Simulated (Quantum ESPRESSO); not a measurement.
# Band extrema and thermoelectric coefficients of AlGaP2 ([001] superlattice of 3 + 3 monolayers, cell built by hand), part 4 of 7

How do electrons and holes move in AlGaP2 ([001] superlattice of 3 + 3 monolayers, cell built by hand)? Find the band edges, their curvature and the transport coefficients against doping.

Quantum ESPRESSO 7.5; DFT PBEsol, scalar-relativistic, plane waves, GBRV ultrasoft pseudopotentials.

So far, gap on the ground-state mesh (eV): step 2 (a first look on a coarse mesh) 1.37; step 3 (relaxing the structure) 1.36. The relaxed cell has a = 3.856, c = 16.326 Å (conventional setting).

The structure was built from a prototype and need not be the compound's stable phase.

**5. Bands over the whole zone**

A mesh of 12×12×4 points at fixed density shows where the extrema lie and feeds the interpolation.

nscf.in reads:

```
&control
  verbosity = 'high'
   calculation = 'nscf'
   prefix = 'x'
   outdir = './tmp'
   pseudo_dir = './pseudo'
/
&system
  nbnd = 66
   ibrav = 0
   nat = 12
   ntyp = 3
   ecutwfc = 45.0
   ecutrho = 270.0
   occupations = 'fixed'
/
&electrons
  diago_full_acc = .true.
  diago_thr_init = 1.0d-9
   conv_thr = 1.0d-12
   mixing_beta = 0.7
   electron_maxstep = 100
/
ATOMIC_SPECIES
 Ga     69.7230  Ga.upf
 P      30.9738  P.upf
 Al     26.9815  Al.upf
CELL_PARAMETERS angstrom
     3.855824950    0.000000000    0.000000000
     0.000000000    3.855824950    0.000000000
     0.000000000    0.000000000   16.325855452
ATOMIC_POSITIONS crystal
 Ga     0.000000000   0.000000000   0.834175429
 P      0.000000000   0.500000000   0.917119686
 Ga     0.500000000   0.500000000   0.000000000
 P      0.500000000   0.000000000   0.082880314
 Ga     0.000000000   0.000000000   0.165824571
 P      0.000000000   0.500000000   0.249080110
 Al     0.500000000   0.500000000   0.332520472
 P      0.500000000   0.000000000   0.416225916
 Al     0.000000000   0.000000000   0.500000000
 P      0.000000000   0.500000000   0.583774084
 Al     0.500000000   0.500000000   0.667479528
 P      0.500000000   0.000000000   0.750919890
K_POINTS automatic
 12 12 4 0 0 0
```

On the command line:

```sh
> OMP_NUM_THREADS=1 mpirun -n 4 pw.x -nk 4 -in nscf.in > nscf.out
```

The log of the run:

```text
[banner, memory and clock lines left out]
Program PWSCF v.7.5

     Atomic positions and unit cell read from directory:
     ./tmp/x.save/

     Message from routine setup:
     using ibrav=0 with symmetry is DISCOURAGED, use correct ibrav instead

     G-vector sticks info

     bravais-lattice index     =            0
     lattice parameter (alat)  =       7.2865  a.u.
     unit-cell volume          =    1637.9746 (a.u.)^3
     number of atoms/cell      =           12
     number of atomic types    =            3
     number of electrons       =        96.00
     number of Kohn-Sham states=           66
     kinetic-energy cutoff     =      45.0000  Ry
     charge density cutoff     =     270.0000  Ry
     Exchange-correlation= SLA  PW   PSX  PSC
                           (   1   4  10   8   0   0   0)

     celldm(1)=   7.286453  celldm(2)=   0.000000  celldm(3)=   0.000000
     celldm(4)=   0.000000  celldm(5)=   0.000000  celldm(6)=   0.000000

     crystal axes: (cart. coord. in units of alat)
               a(1) = (   1.000000   0.000000   0.000000 )
               a(2) = (   0.000000   1.000000   0.000000 )
               a(3) = (   0.000000   0.000000   4.234076 )

     reciprocal axes: (cart. coord. in units 2 pi/alat)
               b(1) = (  1.000000  0.000000  0.000000 )
               b(2) = (  0.000000  1.000000  0.000000 )
               b(3) = (  0.000000  0.000000  0.236179 )

     PseudoPot. # 1 for Ga read from file:
     ./pseudo/Ga.upf
     Pseudo is Ultrasoft + core correction, Zval = 19.0
     Using radial grid of  871 points,  6 beta functions with:
                l(1) =   0
                l(2) =   0
                l(3) =   1
                l(4) =   1
                l(5) =   2
                l(6) =   2
     Q(r) pseudized with  8 coefficients,  rinner =    1.250   1.250   1.250
                                                       1.250   1.250

     PseudoPot. # 2 for P  read from file:
     ./pseudo/P.upf
     Pseudo is Ultrasoft + core correction, Zval =  5.0
     Using radial grid of  903 points,  6 beta functions with:
                l(1) =   0
                l(2) =   0
                l(3) =   1
                l(4) =   1
                l(5) =   2
                l(6) =   2
     Q(r) pseudized with  8 coefficients,  rinner =    1.300   1.300   1.300
                                                       1.300   1.300

     PseudoPot. # 3 for Al read from file:
     ./pseudo/Al.upf
     Pseudo is Ultrasoft + core correction, Zval =  3.0
     Using radial grid of  893 points,  3 beta functions with:
                l(1) =   0
                l(2) =   1
                l(3) =   2
     Q(r) pseudized with  8 coefficients,  rinner =    0.900   0.900   0.900
                                                       0.900   0.900

     atomic species   valence    mass     pseudopotential
     Ga               19.00    69.72300     Ga( 1.00)
     P                 5.00    30.97380     P ( 1.00)
     Al                3.00    26.98150     Al( 1.00)

      8 Sym. Ops. (no inversion) found

   Cartesian axes

     site n.     atom                  positions (alat units)
         1        Ga     tau(   1) = (   0.0000000   0.0000000   3.5319621  )
         2        P      tau(   2) = (   0.0000000   0.5000000   3.8831543  )
         3        Ga     tau(   3) = (   0.5000000   0.5000000   0.0000000  )
         4        P      tau(   4) = (   0.5000000   0.0000000   0.3509215  )
         5        Ga     tau(   5) = (   0.0000000   0.0000000   0.7021138  )
         6        P      tau(   6) = (   0.0000000   0.5000000   1.0546241  )
         7        Al     tau(   7) = (   0.5000000   0.5000000   1.4079169  )
         8        P      tau(   8) = (   0.5000000   0.0000000   1.7623321  )
         9        Al     tau(   9) = (   0.0000000   0.0000000   2.1170379  )
        10        P      tau(  10) = (   0.0000000   0.5000000   2.4717438  )
        11        Al     tau(  11) = (   0.5000000   0.5000000   2.8261590  )
        12        P      tau(  12) = (   0.5000000   0.0000000   3.1794518  )

   Crystallographic axes

     site n.     atom                  positions (cryst. coord.)
         1        Ga     tau(   1) = (  0.0000000  0.0000000  0.8341754  )
         2        P      tau(   2) = (  0.0000000  0.5000000  0.9171197  )
         3        Ga     tau(   3) = (  0.5000000  0.5000000  0.0000000  )
         4        P      tau(   4) = (  0.5000000  0.0000000  0.0828803  )
         5        Ga     tau(   5) = (  0.0000000  0.0000000  0.1658246  )
         6        P      tau(   6) = (  0.0000000  0.5000000  0.2490801  )
         7        Al     tau(   7) = (  0.5000000  0.5000000  0.3325205  )
         8        P      tau(   8) = (  0.5000000  0.0000000  0.4162259  )
         9        Al     tau(   9) = (  0.0000000  0.0000000  0.5000000  )
        10        P      tau(  10) = (  0.0000000  0.5000000  0.5837741  )
        11        Al     tau(  11) = (  0.5000000  0.5000000  0.6674795  )
        12        P      tau(  12) = (  0.5000000  0.0000000  0.7509199  )

     number of k points=    84
                       cart. coord. in units 2pi/alat
        k(    1) = (   0.0000000   0.0000000   0.0000000), wk =   0.0034722
        k(    2) = (   0.0000000   0.0000000   0.0590448), wk =   0.0069444
        k(    3) = (   0.0000000   0.0000000  -0.1180895), wk =   0.0034722
        k(    4) = (   0.0000000   0.0833333   0.0000000), wk =   0.0138889
        k(    5) = (   0.0000000   0.0833333   0.0590448), wk =   0.0277778
        k(    6) = (   0.0000000   0.0833333  -0.1180895), wk =   0.0138889
        [...]

                       cryst. coord.
        k(    1) = (   0.0000000   0.0000000   0.0000000), wk =   0.0034722
        k(    2) = (   0.0000000   0.0000000   0.2500000), wk =   0.0069444
        k(    3) = (   0.0000000   0.0000000  -0.5000000), wk =   0.0034722
        k(    4) = (   0.0000000   0.0833333   0.0000000), wk =   0.0138889
        k(    5) = (   0.0000000   0.0833333   0.2500000), wk =   0.0277778
        k(    6) = (   0.0000000   0.0833333  -0.5000000), wk =   0.0138889
        [...]

     Dense  grid:   122585 G-vectors     FFT dimensions: (  40,  40, 162)

     Smooth grid:    66779 G-vectors     FFT dimensions: (  32,  32, 135)

     Dynamical RAM for                 wfc:       8.41 MB

     Dynamical RAM for     wfc (w. buffer):       8.41 MB

     Dynamical RAM for           str. fact:       5.61 MB

     Dynamical RAM for           local pot:       0.00 MB

     Dynamical RAM for          nlocal pot:      24.08 MB

     Dynamical RAM for                qrad:       3.96 MB

     Dynamical RAM for          rho,v,vnew:      11.54 MB

     Dynamical RAM for           G-vectors:       7.52 MB

     Dynamical RAM for          h,s,v(r/c):       0.80 MB

     Dynamical RAM for          <psi|beta>:       0.19 MB

     Dynamical RAM for                 psi:      16.82 MB

     Dynamical RAM for                hpsi:      16.82 MB

     Dynamical RAM for                spsi:      16.82 MB

     Dynamical RAM for      wfcinit/wfcrot:      16.92 MB

     Dynamical RAM for           addusdens:      91.19 MB

     The potential is recalculated from file :
     ./tmp/x.save/charge-density

     Starting wfcs are   72 randomized atomic wfcs

     Band Structure Calculation
     Davidson diagonalization with overlap

     Computing kpt #:     1  of    21 on this pool

     Computing kpt #:     2  of    21 on this pool

     Computing kpt #:     3  of    21 on this pool

     Computing kpt #:     4  of    21 on this pool

     Computing kpt #:     5  of    21 on this pool

     Computing kpt #:     6  of    21 on this pool

     Computing kpt #:     7  of    21 on this pool

     Computing kpt #:     8  of    21 on this pool

     Computing kpt #:     9  of    21 on this pool

     Computing kpt #:    10  of    21 on this pool

     Computing kpt #:    11  of    21 on this pool

     Computing kpt #:    12  of    21 on this pool

     Computing kpt #:    13  of    21 on this pool

     Computing kpt #:    14  of    21 on this pool

     Computing kpt #:    15  of    21 on this pool
     c_bands:  1 eigenvalues not converged

     Computing kpt #:    16  of    21 on this pool

     Computing kpt #:    17  of    21 on this pool

     Computing kpt #:    18  of    21 on this pool

     Computing kpt #:    19  of    21 on this pool

     Computing kpt #:    20  of    21 on this pool

     Computing kpt #:    21  of    21 on this pool

     ethr =  1.00E-09,  avg # of iterations = 60.0

     End of band structure calculation

          k = 0.0000 0.0000 0.0000 (  8297 PWs)   bands (ev):

   -87.3080 -87.3080 -87.3069 -87.3069 -87.3042 -87.3042 -87.2881 -87.2856
   -87.2856  -8.0473  -8.0148  -7.9594  -7.9330  -7.9330  -7.9168  -7.9168
    -7.8814  -7.8814  -7.8732  -7.8651  -7.8396  -7.8372  -7.8341  -7.8126
    -5.8257  -5.3039  -5.1863  -4.0741  -4.0490  -3.0132   0.1762   1.7664
     1.8551   3.8795   3.8795   4.3151   4.3151   4.3185   4.3185   4.3401
     4.3466   5.4058   5.4058   5.4427   5.4427   6.3489   6.3598   6.3598
     7.7392   8.1141   8.2446   8.4016   8.7351   9.1555   9.2272   9.5072
     9.5406  10.4598  10.4819  10.4819  10.5306  10.5448  11.9103  11.9103
    11.9210  11.9210

          k = 0.0000 0.0000 0.0590 (  8310 PWs)   bands (ev):

   -87.3081 -87.3079 -87.3070 -87.3070 -87.3042 -87.3042 -87.2881 -87.2857
   -87.2857  -8.0473  -8.0148  -7.9594  -7.9330  -7.9330  -7.9168  -7.9168
    -7.8814  -7.8814  -7.8732  -7.8651  -7.8396  -7.8372  -7.8341  -7.8126
    -5.8151  -5.4159  -5.0108  -4.4045  -3.7111  -3.1066   0.2780   1.2853
     2.4034   3.7018   3.9024   3.9024   4.1412   4.1412   4.5407   4.5407
     4.9690   5.1110   5.1110   5.7268   5.7268   6.1479   6.2943   6.2943
     7.7298   8.0897   8.2896   8.5348   8.7710   8.9161   9.2187   9.6221
     9.8745  10.1842  10.4152  10.5156  10.5888  10.5888  11.3704  11.3704
    12.5279  12.5279

          k = 0.0000 0.0000-0.1181 (  8362 PWs)   bands (ev):

[...]
13.1093  13.1093

          k = 0.0000 0.0833 0.0000 (  8353 PWs)   bands (ev):

[...]
11.8925  11.9116

     [... levels at further points cut ...]
          k =-0.5000-0.5000-0.1181 (  8312 PWs)   bands (ev):

   -87.3080 -87.3080 -87.3069 -87.3069 -87.3042 -87.3042 -87.2881 -87.2856
   -87.2856  -8.0534  -8.0534  -7.9793  -7.9793  -7.8847  -7.8847  -7.8841
    -7.8817  -7.8737  -7.8730  -7.8615  -7.8574  -7.8393  -7.8253  -7.8142
    -3.0658  -3.0658  -2.9875  -2.9875  -2.9068  -2.9068  -0.2239  -0.1733
    -0.1227   0.8260   0.9241   1.0446   2.8548   2.9269   3.1354   3.1354
     3.5780   3.6190   3.6292   3.6508   3.6508   3.6784   3.7010   3.7010
     8.1504   8.1504   8.5149   8.5149   8.7372   8.8055   9.0094   9.0901
    10.7782  10.7782  11.6307  11.8143  12.2982  12.4605  12.5102  12.5102
    15.7774  15.7774

     highest occupied, lowest unoccupied level (ev):     6.3598    7.7238

     XML data file, pseudopotentials, collected wavefunctions
```

Wall time 9.4 min (4 MPI ranks of Arm Neoverse N1, shared host); peak memory 0.16 GiB; 38 min of CPU time.

Numbers from this step:

```yaml
gap_on_the_band_mesh: 1.364 eV
```

(Continued in part 5 of 7.)

[Launcher and loader lines and one remark on files are left out of these logs.]

[Logs are printed without paths, hosts, clocks, repeated set-up lines and the standing remarks that a program may print on its own settings, such as how far it seeks lower states.]

[Hosts, paths, dates, database ids (printed as entryN), source tags and the programs' standing remarks are cut or masked in the printed files.]
